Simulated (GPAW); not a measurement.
# C K ELNES/XANES of rock-salt (TiC)₁₋ₓ(ZrC)ₓ at x = 0.25 from DFT, part 2 of 3

What does the C K edge look like in rock-salt (TiC)₁₋ₓ(ZrC)ₓ at x = 0.25?

GPAW 26.7.0; X-ray absorption from dipole matrix elements to empty bands, plane-wave PAW PBE.

So far. Step 3 (The field without a hole): The mesh shows no gap, so the system is treated as a metal and the core electron is put at the Fermi level (neutral cell).

### Step 5. Spectrum with XCH, C atom 6

The holes are 6.3 Å apart. In GPAW the data set carries the hole's charge, so charge=0 means a charged cell and charge=-1 a neutral one. The excited electron is kept in the cell, where it fills the lowest empty states and screens the hole. After the field has converged, empty bands are computed with the density fixed and the dipole matrix elements are summed.

The absorber has 2 Ti at 2.16 Å, 2 Ti at 2.21 Å and 2 Zr at 2.26 Å (distorted octahedral).

File xas.py:

```python
import numpy as np
from ase import Atoms
from ase.parallel import parprint, paropen
from gpaw import GPAW, PW, FermiDirac, Mixer, MixerDif, setup_paths
from gpaw.test import gen
setup_paths.insert(0, '.')
gen('C', name='fch1s', xcname='PBE', corehole=(1, 0, 1), write_xml=True)
from gpaw.mpi import world
world.barrier()

atoms = Atoms('TiCTiCTiCTiCZrCZrCTiCTiC',
    cell=[[0, 4.421, 4.421],
     [4.421, 0, 4.421],
     [4.421, 4.421, 0]],
    scaled_positions=[[0.9999594, 0.999706, 0.9994698],
     [0.7554458, 0.255498, 0.2434858],
     [0.9999933, 0.0003732, 0.4988168],
     [0.7554038, 0.2556138, 0.7435779],
     [0.0000907, 0.4999234, 0.9989224],
     [0.7612673, 0.7389045, 0.2491806],
     [0.9997417, 0.5001526, 0.4991129],
     [0.7608391, 0.7386235, 0.7492542],
     [0.5001892, 0.9998233, 0.9992234],
     [0.238501, 0.2609842, 0.2493004],
     [0.4998234, 0.0001236, 0.4991232],
     [0.2389215, 0.2614317, 0.7491447],
     [0.4998153, 0.4999596, 0.9988244],
     [0.2446228, 0.7446383, 0.2545005],
     [0.4997495, 0.5000865, 0.4991493],
     [0.2444855, 0.7446373, 0.7542786]],
    pbc=True)
atoms.calc = calc = GPAW(legacy_gpaw=True, mode=PW(500, force_complex_dtype=True), xc='PBE', setups={5: 'fch1s'},
    kpts={'size': (4, 4, 4), 'gamma': True}, occupations=FermiDirac(0.1),
    charge=-1, mixer=Mixer(0.1, 5, 50), maxiter=150,
    convergence={'density': 0.0001, 'eigenstates': 1e-6}, txt='scf.txt')
energy = atoms.get_potential_energy() + calc.get_reference_energy()
ef = calc.get_fermi_level()
out = dict(energy=energy, fermi=ef, forces=atoms.get_forces().tolist())
parprint(f'all-electron energy {energy:.4f} eV, Fermi level {ef:.4f} eV')
ev = np.array([[calc.get_eigenvalues(k, s) for k in range(len(calc.get_ibz_k_points()))] for s in range(calc.get_number_of_spins())])
out['homo'], out['lumo'], out['counts'] = ev[ev < ef].max(), ev[ev > ef].min(), sorted(set((ev < ef).sum((0, 2)).tolist()))
out['filled'] = (ev[:, 0] < ef).sum(1).tolist()

from ase.units import Ha
from gpaw.xas import dipole_matrix_elements
nb = int(calc.get_number_of_electrons() / 2) + 130
top, nb = nb, nb + 8 + nb // 12
nscf = calc.fixed_density(kpts={'size': (6, 6, 6), 'gamma': True}, nbands=nb,
    convergence={'bands': top, 'eigenstates': 5e-3}, maxiter=60, txt='nscf.txt')
cell = atoms.cell.array
ops = [cell.T @ U.T @ np.linalg.inv(cell.T) for U in nscf.wfs.kd.symmetry.op_scc]
E = np.arange(-6, 30, 0.1)
fwhm = np.interp(E, [4, 25], [0.9, 3.5])
Y, X, zero, highest = 0, 0, 1e9, 1e9
for spin in range(nscf.get_number_of_spins()):
    wfs = nscf.wfs
    mine = wfs.bd.get_slice()  # this rank's bands
    A = dipole_matrix_elements(wfs.setups[5])
    eps = np.zeros((wfs.kd.nibzkpts, nb))
    d = np.zeros((3, A.shape[1], wfs.kd.nibzkpts, nb), complex)
    for kpt in wfs.kpt_u:
        if kpt.s == spin and 5 in kpt.P_ani:
            eps[kpt.k, mine] = kpt.eps_n * Ha
            d[:, :, kpt.k, mine] = (kpt.weight * wfs.nspins / 2) ** 0.5 * np.inner(A, kpt.P_ani[5])
    world.sum(eps)
    world.sum(d)
    T = np.einsum('amkn,bmkn->abkn', d, d.conj()).real
    T = sum(np.einsum('ai,ijkn,bj->abkn', R, T, R) for R in ops) / len(ops)
    empty = eps > ef
    zero, highest = min(zero, eps[empty].min()), min(highest, eps[:, top - 1].min())
    lines = [(eps, T, empty)] if spin == 0 else lines + [(eps, T, empty)]
for eps, T, empty in lines:
    f = np.einsum('aakn->akn', T).reshape(3, -1)
    x = eps.ravel() - zero
    w = np.interp(x, E, fwhm) / 2.35482
    g = np.exp(-0.5 * ((E[:, None] - x) / w) ** 2) / (w * (2 * np.pi) ** 0.5)
    Y = Y + (f * empty.ravel()) @ g.T
    X = X + (f * ~empty.ravel()) @ g.T
out.update(E=E.round(2).tolist(), xas=Y.tolist(), xes=X.tolist(), zero=zero, valid=highest - zero, nk=len(eps), nb=nb)
for i in range(0, len(E), 10):
    parprint(f'{E[i]:7.2f}', *(f'{v:10.3e}' for v in Y[:, i]))
import json
with paropen('out.json', 'w') as f:
    json.dump(out, f)
```

Run with:

```sh
$ OMP_NUM_THREADS=1 mpirun -n 4 gpaw python xas.py
```

Numbers of over 12 decimals in the logs are rounded to 6 here.

The log of the run:

```text
Input parameters:
  charge: -1
  convergence: {density: 0.0001,
                eigenstates: 1e-06}
  kpts: {gamma: True,
         size: (4, 4, 4)}
  maxiter: 150
  mixer: {backend: pulay,
          beta: 0.1,
          method: separate,
          nmaxold: 5,
          weight: 50}
  mode: {ecut: 500.0,
         force_complex_dtype: True,
         name: pw}
  occupations: {fixmagmom: False,
                name: fermi-dirac,
                width: 0.1}
  setups: {5: fch1s}
  xc: PBE

Initialize ...

[... PAW data sets ...]

Reference energy: -343047.881203  # eV

Spin-paired calculation

[... convergence settings ...]
Symmetries present (total): 1
  [... symmetry matrices ...]

64 k-points: 4 x 4 x 4 Monkhorst-Pack grid + [1/8,1/8,1/8]
36 k-points in the irreducible part of the Brillouin zone
       k-points in crystal coordinates                weights
   0:     0.00000000    0.00000000    0.00000000          1/64
   1:     0.00000000    0.00000000    0.25000000          2/64
   2:     0.00000000    0.00000000    0.50000000          1/64
   3:     0.00000000    0.25000000   -0.25000000          2/64
   4:     0.00000000    0.25000000    0.00000000          2/64
   5:     0.00000000    0.25000000    0.25000000          2/64
   6:     0.00000000    0.25000000    0.50000000          2/64
   7:     0.00000000    0.50000000    0.00000000          1/64
   8:     0.00000000    0.50000000    0.25000000          2/64
   9:     0.00000000    0.50000000    0.50000000          1/64
          ...
  35:     0.50000000    0.50000000    0.50000000          1/64

Wave functions: Plane wave expansion
  Cutoff energy: 500.000 eV
  Number of coefficients (min, max): 4360, 4398
  Pulay-stress correction: 0.000000 eV/Ang^3 (de/decut=0.000000)
  Using FFTW library
  Wavefunction extrapolation:
    Improved wavefunction reuse through dual PAW basis

Occupation numbers: Fermi-Dirac:
  width: 0.1000  # eV

Eigensolver
   Davidson(niter=2)

Densities:
  Coarse grid: 35*35*35 grid
  Fine grid: 70*70*70 grid
  Total Charge: 0.000000

Density mixing:
  Method: separate
  Backend: pulay
  Linear mixing parameter: 0.1
  old densities: 5
  Width of damping distribution: 1.1
  Damping of long wavelength oscillations: 50

[... Hamiltonian set-up ...]
Number of atoms: 16
Number of atomic orbitals: 136
Number of bands in calculation: 82
Number of valence electrons: 129
Bands to converge: occupied

... initialized

Initializing position-dependent things.

Density initialized from atomic densities
Creating initial wave functions:
  82 bands from LCAO basis set

                            Ti

                Ti   C    Zr
              C

          Ti    C    Ti
         C    Ti   C

             C
         Zr   C    Ti
       C

Atomic positions and initial magnetic moments

Positions:
   0 Ti     8.838356    8.839476    8.840521    ( 0.0000,  0.0000,  0.0000)
   1 C      2.206007    4.416277    4.469383    ( 0.0000,  0.0000,  0.0000)
   2 Ti     2.206919    6.626239    4.422620    ( 0.0000,  0.0000,  0.0000)
   3 C      4.417427    6.626998    4.469709    ( 0.0000,  0.0000,  0.0000)
   4 Ti     6.626397    4.416637    2.210562    ( 0.0000,  0.0000,  0.0000)
   5 C      4.368324    4.467190    6.632260    ( 0.0000,  0.0000,  0.0000)
   6 Ti     4.417753    6.626436    6.631033    ( 0.0000,  0.0000,  0.0000)
[...]
13 C      4.417193    2.206624    4.373523    ( 0.0000,  0.0000,  0.0000)
  14 Ti     4.417621    4.416132    4.420275    ( 0.0000,  0.0000,  0.0000)
  15 C      6.626707    4.415536    4.372912    ( 0.0000,  0.0000,  0.0000)

Unit cell:
           periodic     x           y           z      points  spacing
  1. axis:    yes    0.000000    4.421000    4.421000    35     0.1459
  2. axis:    yes    4.421000    0.000000    4.421000    35     0.1459
  3. axis:    yes    4.421000    4.421000    0.000000    35     0.1459

  Lengths:   6.252238   6.252238   6.252238
  Angles:   60.000000  60.000000  60.000000

Effective grid spacing dv^(1/3) = 0.1591

iter:   1  -184.770531
iter:   2  -168.552397   -0.33  -0.89
iter:   3  -156.960712   +0.47  -1.02
iter:   4  -157.346548   -0.57  -1.51
iter:   5  -157.561967   -1.51  -1.49
iter:   6  -157.680160   -0.93  -1.49
iter:   7  -157.786846   -1.73  -1.78
iter:   8  -157.701718   -0.62  -1.81
iter:   9  -157.444175   -1.87  -1.97
iter:  10  -157.355706   -2.18  -2.20
iter:  11  -157.355635   -2.68  -2.53
iter:  12  -157.352815c  -2.43  -2.63
iter:  13  -157.348336c  -3.48  -2.71
iter:  14  -157.348011c  -4.28  -3.14
iter:  15  -157.347681c  -4.64  -3.30
iter:  16  -157.347601c  -4.96  -3.60
iter:  17  -157.347594c  -5.39  -3.75
iter:  18  -157.347568c  -6.03c -3.89
iter:  19  -157.347574c  -5.61  -4.02c
iter:  20  -157.347574c  -7.00c -4.09c

Converged after 20 iterations.

Dipole moment: (0.447981, 0.457647, 0.068016) |e|*Ang

Energy contributions relative to reference atoms: (reference = -343047.881203)

Kinetic:       +144.151658
Potential:     -159.505998
External:        +0.000000
XC:            -142.914782
Entropy (-ST):   -0.111669
Local:           +0.977382
SIC:             +0.000000
--------------------------
Free energy:   -157.403408
Extrapolated:  -157.347574

Showing only first 2 kpts
 Kpt  Band  Eigenvalues  Occupancy
  0    62     10.38677    1.76098
  0    63     10.59527    0.95605
  0    64     11.07043    0.01570
  0    65     11.07244    0.01539

  1    62      9.97905    1.99541
  1    63      9.98590    1.99508
  1    64     10.38741    1.75963
[...]
Fermi level: 10.58648

No gap
No difference between direct/indirect transitions

Forces in eV/Ang:
  0 Ti   -0.00856   -0.00584    0.24090
  1 C    -0.00068   -0.00699   -0.02655
  2 Ti    0.00186    0.00652   -0.02218
  3 C     0.00471    0.00600   -0.03027
  4 Ti   -0.03143    0.00473   -0.00763
  5 C     0.12291   -0.14137   -0.00304
  6 Ti   -0.01366    0.05232    0.00409
[...]
13 C     0.00626   -0.00699    0.00324
 14 Ti   -0.01648    0.01053   -0.21602
 15 C     0.00847    0.00260    0.01246
Scalar-relativistic atomic PBE calculation for C (Carbon, Z=6)
Core hole in 1s state (1s occupation: 1.0)
300 radial gridpoints.
|------------------------------------------------|
|------------------------------------------------|
[... the atom generator's iteration count ...]

Energy contributions:
-------------------------
Kinetic:      +26.485384
XC:            -3.485579
Potential:    -49.578981
-------------------------
Total:        -26.579177

state      eigenvalue         ekin         rmax
-----------------------------------------------
1s^1.0 :   -12.360196    17.354082        0.168
2s^2.0 :    -1.099219     2.380344        1.061
2p^2.0 :    -0.784094     2.185307        0.924
-----------------------------------------------
(units: Bohr and Hartree)

Generating PAW setup
Kinetic energy of the core from tauc = 17.362309
Cutoffs:
rc(s)=1.200
rc(p)=1.200
rc(d)=1.200
rc(vbar)=1.080
rc(comp)=1.200
rc(nct)=1.200

Kinetic energy of the core states: 17.354082
Charge: 1.0
Core electrons: 1.0
Valence electrons: 4.0
Pseudo-core charge: 0.009353
Shape function alpha=6.944
Pseudo-electron charge 3.959458
state    eigenvalue         norm
--------------------------------
2s(2) :    -1.099219     1.082315
*s    :    -0.099219
2p(2) :    -0.784094     0.892738
*p    :     0.215906
*d    :     0.000000
--------------------------------

Diagonalizing with gridspacing h=0.050

state   all-electron     PAW
-------------------------------
2s:      -1.099219    -1.100079
2p:      -0.784094    -0.785584
*d:                   -0.070724
*f:                   -0.014625
-------------------------------
all-electron energy -343205.2288 eV, Fermi level 10.5865 eV
[...]
27.00  1.846e-04  1.841e-04  1.837e-04
  28.00  2.121e-04  2.113e-04  2.166e-04
  29.00  2.219e-04  2.207e-04  2.295e-04
```

Wall time 11 min (4 MPI ranks of Arm Neoverse V2, shared host); peak memory 1.2 GiB; 44 min of CPU time.

The C K spectrum, C atom 6, excited-electron core hole (neutral cell) (energy from the lowest empty level; intensity scaled to a mean of 1 over the first 20 eV):

```tsv
E (eV)	isotropic	ε ∥ x	ε ∥ z
-2.0	0.00	0.00	0.00
-1.0	0.00	0.00	0.00
0.0	0.33	0.34	0.31
1.0	0.81	0.88	0.66
2.0	1.23	1.46	0.77
3.0	1.80	1.61	2.17
4.0	1.92	1.34	3.08
5.0	1.19	1.12	1.33
6.0	0.86	0.64	1.30
7.0	0.43	0.41	0.48
8.0	0.83	1.19	0.11
9.0	1.00	1.34	0.32
10.0	0.92	0.98	0.79
11.0	0.88	0.82	0.99
12.0	1.22	1.15	1.36
13.0	1.67	1.56	1.89
14.0	1.49	1.41	1.64
15.0	1.07	1.11	0.99
16.0	0.73	0.81	0.56
17.0	0.53	0.54	0.50
18.0	0.50	0.46	0.57
19.0	0.48	0.45	0.53
20.0	0.42	0.42	0.42
21.0	0.36	0.36	0.35
22.0	0.31	0.31	0.31
23.0	0.28	0.27	0.29
24.0	0.30	0.29	0.31
25.0	0.40	0.40	0.40
26.0	0.59	0.59	0.59
27.0	0.79	0.79	0.79
28.0	0.92	0.91	0.93
29.0	0.96	0.95	0.99
```

Main maxima below 24 eV (height): 3.1 eV (1.80), 4.1 eV (1.93), 8.9 eV (1.01) and 13.2 eV (1.68). A K edge sees empty p states; the first features are C p mixed into the empty d states of the Ti and Zr neighbours, and the broad ones above probably into the cations' higher empty bands.

The total-energy difference is 287.89 eV. One term is added: -6.71 eV, since the hole is spin-paired here and a spin-polarised one costs that much less in the free atom (computed apart). The photon energy is then 281.18 eV. The functional leaves an error of a few eV in such absolute values.

### Step 6. Cell without a hole, the energy reference

The absorbing element, whose data set is made anew, changes for the next run, so it gets a reference energy of its own.

File scf.py:

```python
import numpy as np
from ase import Atoms
from ase.parallel import parprint, paropen
from gpaw import GPAW, PW, FermiDirac, Mixer, MixerDif, setup_paths
from gpaw.test import gen
setup_paths.insert(0, '.')
gen('Ti', name='nch1s', xcname='PBE', corehole=(1, 0, 0), write_xml=True)
from gpaw.mpi import world
world.barrier()

atoms = Atoms('TiCTiCTiCTiCZrCZrCTiCTiC',
    cell=[[0, 4.421, 4.421],
     [4.421, 0, 4.421],
     [4.421, 4.421, 0]],
    scaled_positions=[[0.9999594, 0.999706, 0.9994698],
     [0.7554458, 0.255498, 0.2434858],
     [0.9999933, 0.0003732, 0.4988168],
     [0.7554038, 0.2556138, 0.7435779],
     [0.0000907, 0.4999234, 0.9989224],
     [0.7612673, 0.7389045, 0.2491806],
     [0.9997417, 0.5001526, 0.4991129],
     [0.7608391, 0.7386235, 0.7492542],
     [0.5001892, 0.9998233, 0.9992234],
     [0.238501, 0.2609842, 0.2493004],
     [0.4998234, 0.0001236, 0.4991232],
     [0.2389215, 0.2614317, 0.7491447],
     [0.4998153, 0.4999596, 0.9988244],
     [0.2446228, 0.7446383, 0.2545005],
     [0.4997495, 0.5000865, 0.4991493],
     [0.2444855, 0.7446373, 0.7542786]],
    pbc=True)
atoms.calc = calc = GPAW(legacy_gpaw=True, mode=PW(500, force_complex_dtype=True), xc='PBE', setups={0: 'nch1s'},
    kpts={'size': (4, 4, 4), 'gamma': True}, occupations=FermiDirac(0.1),
    charge=0, mixer=Mixer(0.1, 5, 50), maxiter=150,
    convergence={'density': 0.0001, 'eigenstates': 1e-6}, txt='scf.txt')
energy = atoms.get_potential_energy() + calc.get_reference_energy()
ef = calc.get_fermi_level()
out = dict(energy=energy, fermi=ef, forces=atoms.get_forces().tolist())
parprint(f'all-electron energy {energy:.4f} eV, Fermi level {ef:.4f} eV')
ev = np.array([[calc.get_eigenvalues(k, s) for k in range(len(calc.get_ibz_k_points()))] for s in range(calc.get_number_of_spins())])
out['homo'], out['lumo'], out['counts'] = ev[ev < ef].max(), ev[ev > ef].min(), sorted(set((ev < ef).sum((0, 2)).tolist()))
out['filled'] = (ev[:, 0] < ef).sum(1).tolist()
import json
with paropen('out.json', 'w') as f:
    json.dump(out, f)
```

Run with:

```sh
$ OMP_NUM_THREADS=1 mpirun -n 4 gpaw python scf.py
```

The log of the run:

```text
Input parameters:
  convergence: {density: 0.0001,
                eigenstates: 1e-06}
  kpts: {gamma: True,
         size: (4, 4, 4)}
  maxiter: 150
  mixer: {backend: pulay,
          beta: 0.1,
          method: separate,
          nmaxold: 5,
          weight: 50}
  mode: {ecut: 500.0,
         force_complex_dtype: True,
         name: pw}
  occupations: {fixmagmom: False,
                name: fermi-dirac,
[...]
4s(2) :    -0.164137     0.992018
3p(6) :    -1.428160     0.433832
4p(0) :    -0.053893     0.982293
3d(2) :    -0.156485     0.588344
*d    :     0.843515
--------------------------------

Diagonalizing with gridspacing h=0.050

state   all-electron     PAW
-------------------------------
3s:      -2.301366    -2.301666
3p:      -1.428160    -1.428851
3d:      -0.156485    -0.156983
*f:                    0.063889
-------------------------------
all-electron energy -343493.1218 eV, Fermi level 10.3115 eV
[key lines of the parts left out:]
Converged after 21 iterations.
Dipole moment: (0.438588, 0.464897, 0.023382) |e|*Ang
Free energy:   -140.908699
Fermi level: 10.31151
```

Run time: 2.5 min. Hardware: 4 MPI ranks; peak memory 0.43 GiB; 10 min of CPU time.

Reference energy: -343493.122 eV with the cores included.

(Continued in part 3 of 3.)

[Banner, clock and machine lines of the logs are left out without a mark of their own.]

[Logs are printed without paths, hosts, clocks, repeated set-up lines and the standing remarks that a program may print on its own settings, such as how far it seeks lower states.]

[Hosts, paths, dates, database ids (printed as entryN), source tags and the programs' standing remarks are cut or masked in the printed files.]

[Lists of maxima count a maximum above −3 eV only where it reaches 4 % of the highest in the window and stands out from its surroundings by 2 % of it (1.5 % where it reaches 55 %); shoulders and weaker maxima are passed over, and of the rest the first, up to two pre-edge ones and the few strongest are named.]
